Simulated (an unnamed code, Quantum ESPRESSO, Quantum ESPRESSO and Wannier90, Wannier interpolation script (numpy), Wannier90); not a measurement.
# 1 ML Ni on Rh(111), fcc site, 1 substrate layers: intrinsic Hall effects

Aim: the intrinsic anomalous Hall and Nernst conductivities of 1 ML Ni on Rh(111), fcc site, 1 substrate layers, and how far they are converged.

Calculated with Quantum ESPRESSO and Wannier90; PBEsol, plane waves, spinors with spin–orbit coupling; Wannier interpolation.

## (1) Set-up

The cell holds 2 atoms: 1 Rh and 1 Ni. Its edges and angles: a = 2.684 Å, b = 2.684 Å, c = 16.065 Å, α = 90.0°, β = 90.0°, γ = 120.0°. pseudomorphic film on a typed substrate lattice, hard-sphere layer spacings, unrelaxed, 14 A of vacuum. Vacuum lies along c.

As a file:

```cif
data_structure
_symmetry_space_group_name_H-M 'P 1'
_symmetry_Int_Tables_number 1
_cell_length_a 2.6840
_cell_length_b 2.6840
_cell_length_c 16.0653
_cell_angle_alpha 90.000
_cell_angle_beta 90.000
_cell_angle_gamma 120.000
_cell_volume 100.22
loop_
_atom_site_label
_atom_site_type_symbol
_atom_site_fract_x
_atom_site_fract_y
_atom_site_fract_z
_atom_site_occupancy
Rh1 Rh 0.00000 0.00000 0.43572 1
Ni2 Ni 0.66667 0.33333 0.56428 1
```

 

## (2) SCF on spinors

Without spin–orbit coupling the anomalous Hall conductivity of a collinear magnet vanishes, so the run uses two-component states. It also sets the energy scale for the windows of the Wannier step. With the coupling on, the direction of the moments lowers the symmetry and decides which components may be finite.

Starting order: parallel moments, majority spin along (0.00, 0.00, 1.00).

Input file scf.in:

```
&control
  calculation = 'scf', prefix = 'w', outdir = './tmp', pseudo_dir = './pseudo'
/
&system
  ibrav = 0, nat = 2, ntyp = 2
  ecutwfc = 83
  occupations = 'smearing', smearing = 'fd', degauss = 0.003675
  nbnd = 55
  noncolin = .true., lspinorb = .true.
  starting_magnetization(2) = 0.083, angle1(2) = 0.0000, angle2(2) = 0.0000
/
&electrons
  conv_thr = 1e-09, mixing_beta = 0.4, mixing_mode = 'plain', electron_maxstep = 100
/
CELL_PARAMETERS angstrom
 2.68396500 0.00000000 0.00000000
 -1.34198300 2.32438200 0.00000000
 0.00000000 0.00000000 16.06528700
ATOMIC_SPECIES
 Rh 1.0 Rh.upf
 Ni 1.0 Ni.upf
ATOMIC_POSITIONS crystal
 Rh 0.00000000 0.00000000 0.43572200
 Ni 0.66666700 0.33333300 0.56427800
K_POINTS automatic
 9 9 1 0 0 0
```

The run is started by

```bash
$ OMP_NUM_THREADS=1 mpirun -n 2 pw.x -nk 2 -in scf.in > scf.out
```

What it wrote:

```text
[excerpt: banner, timings and solver notes left out]
Program PWSCF v.7.5 starts
     bravais-lattice index     =            0
     lattice parameter (alat)  =       5.0720  a.u.
     unit-cell volume          =     676.3468 (a.u.)^3
     number of atoms/cell      =            2
     number of atomic types    =            2
     number of electrons       =        35.00
     number of Kohn-Sham states=           55
     kinetic-energy cutoff     =      83.0000  Ry
     charge density cutoff     =     332.0000  Ry
     scf convergence threshold =      1.0E-09
     mixing beta               =       0.4000
     number of iterations used =            8  plain     mixing
     Exchange-correlation= PBESOL
                           (   1   4  10   8   0   0   0)
     Noncollinear calculation with spin-orbit
     celldm(1)=   5.071959  celldm(2)=   0.000000  celldm(3)=   0.000000
     celldm(4)=   0.000000  celldm(5)=   0.000000  celldm(6)=   0.000000
     crystal axes: (cart. coord. in units of alat)
               a(1) = (   1.000000   0.000000   0.000000 )
               a(2) = (  -0.500000   0.866025   0.000000 )
               a(3) = (   0.000000   0.000000   5.985654 )
     reciprocal axes: (cart. coord. in units 2 pi/alat)
               b(1) = (  1.000000  0.577350 -0.000000 )
               b(2) = (  0.000000  1.154700  0.000000 )
               b(3) = (  0.000000 -0.000000  0.167066 )
     PseudoPot. # 1 for Rh read from file:
     ./pseudo/Rh.upf
     Pseudo is Norm-conserving + core correction, Zval = 17.0
     Generated using ONCVPSP code by D. R. Hamann
     PseudoPot. # 2 for Ni read from file:
     ./pseudo/Ni.upf
     Pseudo is Norm-conserving + core correction, Zval = 18.0
     Generated using ONCVPSP code by D. R. Hamann
     atomic species   valence    mass     pseudopotential
     Rh               17.00     1.00000     Rh( 1.00)
     Ni               18.00     1.00000     Ni( 1.00)
      6 Sym. Ops. (no inversion) found
   Cartesian axes
     site n.     atom                  positions (alat units)
         1        Rh     tau(   1) = (   0.0000000   0.0000000   2.6080813  )
         2        Ni     tau(   2) = (   0.5000004   0.2886749   3.3775731  )
     number of k points=    19  Fermi-Dirac smearing, width (Ry)=  0.0037
                       cart. coord. in units 2pi/alat
        k(    1) = (   0.0000000   0.0000000   0.0000000), wk =   0.0123457
        k(    2) = (   0.0000000   0.1283001   0.0000000), wk =   0.0740741
[... cut ...]
    -0.9927  -0.8712  -0.6490  -0.4520  -0.0868   0.1620   0.2237   0.4314
     0.6868   1.1096   1.2216   1.6325   2.5234   3.0341   4.5526   4.8585
     7.9491   8.1120  10.1637  10.1874  10.4363  10.4607  11.1487  11.3501
    11.3720  11.4921  12.5839  12.6223  12.8348  12.8888  14.6767
          k =-0.2222 0.5132 0.0000 (  8609 PWs)   bands (ev):
  -101.8846-100.8860 -77.1103 -76.4611 -63.6855 -63.3219 -61.7557 -61.2270
   -60.9105 -60.6690 -47.6313 -47.4240 -44.0104 -43.6416 -43.3714 -43.2562
    -2.8021  -2.6754  -2.3313  -2.2035  -1.9134  -1.3414  -1.2252  -1.0128
    -0.7505  -0.6816  -0.5305  -0.2607   0.0177   0.2120   0.3278   0.4135
     0.8984   1.1719   1.3201   1.7446   4.3580   4.6964   6.7639   7.0335
     7.9393   8.1796   9.9515  10.1692  10.4210  10.5672  11.4335  11.6146
    12.6507  12.6895  12.8590  12.8894  13.6165  13.7468  14.1085
          k =-0.3333 0.5774 0.0000 (  8634 PWs)   bands (ev):
  -101.8842-100.8855 -77.1057 -76.4565 -63.6875 -63.3228 -61.7585 -61.2282
   -60.9108 -60.6722 -47.6420 -47.4322 -44.0312 -43.6275 -43.4156 -43.2620
    -2.5205  -2.3512  -1.9407  -1.8897  -1.7826  -1.3136  -1.2983  -1.1176
    -0.8530  -0.8297  -0.7558  -0.7338   0.0498   0.1007   0.2355   0.3592
     0.8739   1.0931   1.3176   1.6806   6.6015   6.8340   6.9198   7.0785
     7.6815   7.9000   9.9251  10.0338  10.4659  10.5937  10.7904  10.9508
    13.0038  13.1172  13.5678  13.6274  13.8494  13.8905  15.1643
     the Fermi energy is     1.2814 ev
!    total energy              =    -569.52442581 Ry
     estimated scf accuracy    <          2.5E-10 Ry
     smearing contrib. (-TS)   =      -0.00234200 Ry
     internal energy E=F+TS    =    -569.52208381 Ry
     The total energy is F=E-TS. E is the sum of the following terms:
     one-electron contribution =   -2281.10444100 Ry
     hartree contribution      =    1140.90689552 Ry
     xc contribution           =     -79.82366500 Ry
     ewald contribution        =     650.49912667 Ry
     total magnetization       =     0.00     0.00     1.73 Bohr mag/cell
     absolute magnetization    =     1.87 Bohr mag/cell
     convergence has been achieved in  21 iterations
     XML data file, charge density, pseudopotentials, collected wavefunctions
     Called by init_run:
     Called by electrons:
     Called by c_bands:
     Called by *egterg:
     Called by h_psi:
                                        0.00s GPU  (     910 calls)
     General routines
     Parallel routines
=------------------------------------------------------------------------------=
   JOB DONE.
=------------------------------------------------------------------------------=
=------------------------------------------------------------------------------=
   JOB DONE.
=------------------------------------------------------------------------------=
```

Run time: 8.9 min. Hardware: 2 MPI ranks of Arm Neoverse N1, shared host.

Read from the output:

```yaml
fermi_energy: 1.281 eV
magnetization: 0, 0, 1.73 μB
absolute_magnetization: 1.87 μB
```

Spin moment in the sphere by atom:

| atom | x (μB) | y (μB) | z (μB) | size |
| --- | --- | --- | --- | --- |
| Rh1 | 0.000 | 0.000 | 0.798 | 0.798 |
| Ni2 | 0.000 | 0.000 | 0.950 | 0.950 |

The run ends ferromagnetic, in the typed pattern.

## (3) States along a path

A path that lies mostly off the mesh serves as the test of the interpolation.

Input file bands.in:

```
&control
  calculation = 'bands', prefix = 'w', outdir = './tmp', pseudo_dir = './pseudo', verbosity = 'low'
/
&system
  ibrav = 0, nat = 2, ntyp = 2
  ecutwfc = 83
  occupations = 'smearing', smearing = 'fd', degauss = 0.003675
  nbnd = 55
  noncolin = .true., lspinorb = .true.
  starting_magnetization(2) = 0.083, angle1(2) = 0.0000, angle2(2) = 0.0000
/
&electrons
  conv_thr = 1e-09, mixing_beta = 0.4, mixing_mode = 'plain', electron_maxstep = 100, diago_full_acc = .true.
/
CELL_PARAMETERS angstrom
 2.68396500 0.00000000 0.00000000
 -1.34198300 2.32438200 0.00000000
 0.00000000 0.00000000 16.06528700
ATOMIC_SPECIES
 Rh 1.0 Rh.upf
 Ni 1.0 Ni.upf
ATOMIC_POSITIONS crystal
 Rh 0.00000000 0.00000000 0.43572200
 Ni 0.66666700 0.33333300 0.56427800
K_POINTS crystal_b
4
 0.00000000 0.00000000 0.00000000 10
 0.49999997 -0.00000008 0.00000000 10
 0.33333331 0.33333328 0.00000000 10
 0.00000000 0.00000000 0.00000000 10
```

The run is started by

```bash
$ OMP_NUM_THREADS=1 mpirun -n 2 pw.x -nk 2 -in bands.in > bands.out
```

What it wrote:

```text
[excerpt: banner, timings and solver notes left out]
[banner, memory and clock lines left out]
     bravais-lattice index     =            0
     lattice parameter (alat)  =       5.0720  a.u.
     unit-cell volume          =     676.3468 (a.u.)^3
     number of atoms/cell      =            2
     number of atomic types    =            2
     number of electrons       =        35.00
     number of Kohn-Sham states=           55
     kinetic-energy cutoff     =      83.0000  Ry
     charge density cutoff     =     332.0000  Ry
     Exchange-correlation= PBESOL
[...]
-101.8932-100.8949 -77.1924 -76.5447 -63.6516 -63.3089 -61.7076 -61.2033
   -60.9104 -60.6184 -47.4075 -47.2609 -43.5990 -43.5134 -43.2225 -42.9760
    -5.3276  -5.2753  -3.7624  -3.4760  -1.4330  -1.1459  -1.0129  -0.9550
    -0.9128  -0.8031  -0.6141  -0.2893  -0.0548   0.0294   0.0851   0.1478
     0.1978   0.4761   0.9135   0.9738   1.0352   1.1947   1.8599   2.0153
     2.3639   2.4016   6.1559   6.1603   6.4218   6.4396   8.1795   8.1901
     9.1430   9.2002  12.1137  12.1373  13.1019  13.1744  17.1098
     XML data file, pseudopotentials, collected wavefunctions
                                        0.00s GPU  (    1045 calls)
                                        0.00s GPU  (    1045 calls)
```

Wall time 6.4 min (2 MPI ranks); 13 min of CPU time.

## (4) Non-self-consistent run

This interface needs every point of a uniform mesh, without symmetry, and many empty states for the outer window.

Input file nscf.in:

```
&control
  calculation = 'nscf', prefix = 'w', outdir = './tmp', pseudo_dir = './pseudo', verbosity = 'low'
/
&system
  ibrav = 0, nat = 2, ntyp = 2
  ecutwfc = 83
  occupations = 'smearing', smearing = 'fd', degauss = 0.003675
  nbnd = 176
  noncolin = .true., lspinorb = .true.
  starting_magnetization(2) = 0.083, angle1(2) = 0.0000, angle2(2) = 0.0000
  nosym = .true., noinv = .true.
/
&electrons
  conv_thr = 1e-09, mixing_beta = 0.4, mixing_mode = 'plain', electron_maxstep = 100, diago_full_acc = .true.
/
CELL_PARAMETERS angstrom
 2.68396500 0.00000000 0.00000000
 -1.34198300 2.32438200 0.00000000
 0.00000000 0.00000000 16.06528700
ATOMIC_SPECIES
 Rh 1.0 Rh.upf
 Ni 1.0 Ni.upf
ATOMIC_POSITIONS crystal
 Rh 0.00000000 0.00000000 0.43572200
 Ni 0.66666700 0.33333300 0.56427800
K_POINTS crystal
36
 0.0000000000 0.0000000000 0.0000000000 0.02777778
 0.0000000000 0.1666666667 0.0000000000 0.02777778
 0.0000000000 0.3333333333 0.0000000000 0.02777778
 ... (the rest of the uniform mesh)
```

The run is started by

```bash
$ OMP_NUM_THREADS=1 mpirun -n 2 pw.x -nk 2 -in nscf.in > nscf.out
```

What it wrote:

```text
[excerpt: banner, timings and solver notes left out]
[banner, memory and clock lines left out]
     bravais-lattice index     =            0
     lattice parameter (alat)  =       5.0720  a.u.
     unit-cell volume          =     676.3468 (a.u.)^3
     number of atoms/cell      =            2
     number of atomic types    =            2
     number of electrons       =        35.00
     number of Kohn-Sham states=          176
     kinetic-energy cutoff     =      83.0000  Ry
     charge density cutoff     =     332.0000  Ry
[...]
38.1677  38.1897  38.6793  38.7229  38.8700  38.9081  39.3087  39.3349
    39.7167  39.8014  40.1367  40.1656  40.4485  40.5025  40.8660  40.8978
    41.2231  41.3088  41.7459  41.8393  41.9218  41.9777  42.8844  42.9665
    43.0559  43.1549  43.8906  43.9507  44.4014  44.4789  44.7568  44.8752
    45.4447  45.5071  45.8124  45.8271  46.2689  46.3252  46.6270  46.6681
     the Fermi energy is     1.2589 ev
     (compare with:     1.2814 eV, computed in scf)
     XML data file, pseudopotentials, collected wavefunctions
                                        0.00s GPU  (     696 calls)
                                        0.00s GPU  (     696 calls)
```

Wall time 33 min (2 MPI ranks); 65 min of CPU time.

## (5) The interface to Wannier90

Overlaps between neighbouring points give spreads and the position operator; the spin matrices serve the spin current.

Input file pw2wan.in:

```
&inputpp
  outdir = './tmp', prefix = 'w', seedname = 'w'
  write_mmn = .true., write_amn = .true., write_spn = .true., spn_formatted = .true.
/
```

The run is started by

```bash
$ OMP_NUM_THREADS=1 mpirun -n 2 pw2wannier90.x -in pw2wan.in > pw2wannier90.out
```

What it wrote:

```text
[excerpt: banner, timings and solver notes left out]
[banner, memory and clock lines left out]
     Reading nscf_save data
     ./tmp/w.save/
     IMPORTANT: XC functional enforced from input :
     Exchange-correlation= PBESOL
                           (   1   4  10   8   0   0   0)
     Any further DFT definition will be discarded
     Please, verify this is what you really want
     Reading collected, re-writing distributed wavefunctions
      Spin CASE ( non-collinear )
  Wannier mode is: standalone
  -----------------
  *** Reading nnkp
  -----------------
[...]
0.000000    0.000000    2.608069  1  1  1    1.000000
[... cut ...]
  *** Compute  A projections
  Number of local k points =       36
  AMN calculated
  ---------------
  *** Compute  M
  ---------------
  Number of local k points =       36
  MMN calculated
  ------------------
  *** Compute  Spin
  ------------------
  Number of local k points =       36
  SPIN calculated
  *** Orbital terms are not computed
  *** SHC terms are not computed
  ----------------
  *** Write bands
  ----------------
  *** Plot info is not printed
  *** Parity info is not printed
  ------------
  *** Stop pp
  ------------
     Internal routines:
     Internal routines:
```

Wall time 4.5 min (2 MPI ranks); 8.9 min of CPU time.

## (6) Wannier90

The subspace is chosen for smoothness across the zone with the frozen states kept; with no localisation steps the functions are the projections of the trial orbitals on that subspace.

Input file w.win:

```
num_wann = 36
num_bands = 160
exclude_bands = 1-16
dis_win_max = 41.51
dis_froz_max = 4.28
dis_num_iter = 100
dis_conv_tol = 1e-7
dis_mix_ratio = 0.8
num_iter = 0
conv_tol = 1e-6
conv_window = 4
num_print_cycles = 50
guiding_centres = true
spinors = true
spn_formatted = true
write_u_matrices = true
begin projections
f=0.000000,0.000000,0.435722:s;p;d
f=0.666667,0.333333,0.564278:s;p;d
end projections
begin unit_cell_cart
ang
 2.68396500 0.00000000 0.00000000
 -1.34198300 2.32438200 0.00000000
 0.00000000 0.00000000 16.06528700
end unit_cell_cart
begin atoms_frac
Rh 0.00000000 0.00000000 0.43572200
Ni 0.66666700 0.33333300 0.56427800
end atoms_frac
mp_grid = 6 6 1
begin kpoints
 0.0000000000 0.0000000000 0.0000000000
 0.0000000000 0.1666666667 0.0000000000
 0.0000000000 0.3333333333 0.0000000000
 ... (the rest of the uniform mesh)
end kpoints
```

The run is started by

```bash
$ OMP_NUM_THREADS=1 mpirun -n 2 wannier90.x w > wannier90.out
```

What it wrote:

```text
[excerpt: banners, tables of k-points and intermediate centres left out]
                                    SYSTEM
                                    ------
                              Lattice Vectors (Ang)
                    a_1     2.683965   0.000000   0.000000
                    a_2    -1.341983   2.324382   0.000000
                    a_3     0.000000   0.000000  16.065287
                   Unit Cell Volume:     100.22426  (Ang^3)
                        Reciprocal-Space Vectors (Ang^-1)
                    b_1     2.341009   1.351582  -0.000000
                    b_2     0.000000   2.703164   0.000000
                    b_3     0.000000  -0.000000   0.391103
 *----------------------------------------------------------------------------*
 |   Site       Fractional Coordinate          Cartesian Coordinate (Ang)     |
 +----------------------------------------------------------------------------+
 | rh   1   0.00000   0.00000   0.43572   |    0.00000   0.00000   7.00000    |
 | ni   1   0.66667   0.33333   0.56428   |    1.34198   0.77479   9.06529    |
 *----------------------------------------------------------------------------*
                                ------------
                                K-POINT GRID
[... cut ...]
  WF centre and spread   18  ( -0.000000, -0.000393,  7.001040 )     0.74556149
  WF centre and spread   19  (  1.341986,  0.774792,  9.043648 )     1.80114218
  WF centre and spread   20  (  1.341986,  0.774792,  9.044061 )     1.82933114
  WF centre and spread   21  (  1.341994,  0.774787,  9.568149 )     1.97567045
  WF centre and spread   22  (  1.341994,  0.774787,  9.416648 )     1.85039487
  WF centre and spread   23  (  1.341986,  0.805246,  9.226120 )     1.72022805
  WF centre and spread   24  (  1.341986,  0.805006,  9.244660 )     1.74011227
  WF centre and spread   25  (  1.341990,  0.742845,  9.226119 )     1.72030426
  WF centre and spread   26  (  1.341990,  0.743081,  9.244659 )     1.74018485
  WF centre and spread   27  (  1.341985,  0.774793,  9.085396 )     0.53692523
  WF centre and spread   28  (  1.341985,  0.774793,  9.082753 )     0.54444382
  WF centre and spread   29  (  1.341981,  0.770718,  9.064046 )     0.52160068
  WF centre and spread   30  (  1.341981,  0.771404,  9.067293 )     0.54301591
  WF centre and spread   31  (  1.341985,  0.778901,  9.064047 )     0.52159913
  WF centre and spread   32  (  1.341985,  0.778208,  9.067293 )     0.54301418
  WF centre and spread   33  (  1.341983,  0.773047,  9.064238 )     0.49084631
  WF centre and spread   34  (  1.341982,  0.773291,  9.064420 )     0.50500313
  WF centre and spread   35  (  1.341981,  0.776543,  9.064238 )     0.49084662
  WF centre and spread   36  (  1.341981,  0.776299,  9.064420 )     0.50500343
  Sum of centres and spreads ( 24.155739, 13.943584,289.892223 )    45.86954835
         Spreads (Ang^2)       Omega I      =    25.978886460
        ================       Omega D      =     0.048182396
                               Omega OD     =    19.842488707
    Final Spread (Ang^2)       Omega Total  =    45.869557563
 Writing checkpoint file w.chk... done
 *---------------------------------------------------------------------------*
 |                               PLOTTING                                    |
 *---------------------------------------------------------------------------*
 *===========================================================================*
 *===========================================================================*
 All done: wannier90 exiting
```

Wannier90's subspace iteration was stopped at its cap, which is common practice; the check of the interpolation is the first test of the model.

Numbers from this step:

- gauge-invariant spread: 25.98 Å²
- diagonal spread: 0.04818 Å²
- off-diagonal spread: 19.84 Å²
- total spread: 45.87 Å²

(Part 1 of 3 ends here.)

[Logs and program files are shortened in this print: banners, set-up blocks, solver, clock and traceback lines can be left out without a mark of their own.]

[Logs are printed without paths, hosts, clocks, repeated set-up lines and the standing remarks that a program may print on its own settings, such as how far it seeks lower states.]

[Hosts, paths, dates, database ids (printed as entryN), source tags and the programs' standing remarks are cut or masked in the printed files.]

[Where a cell is said to come from a database of computed structures, the database is the Materials Project.]

[Lattice constants of own cells that a recipe calls measured were typed without a cited source.]
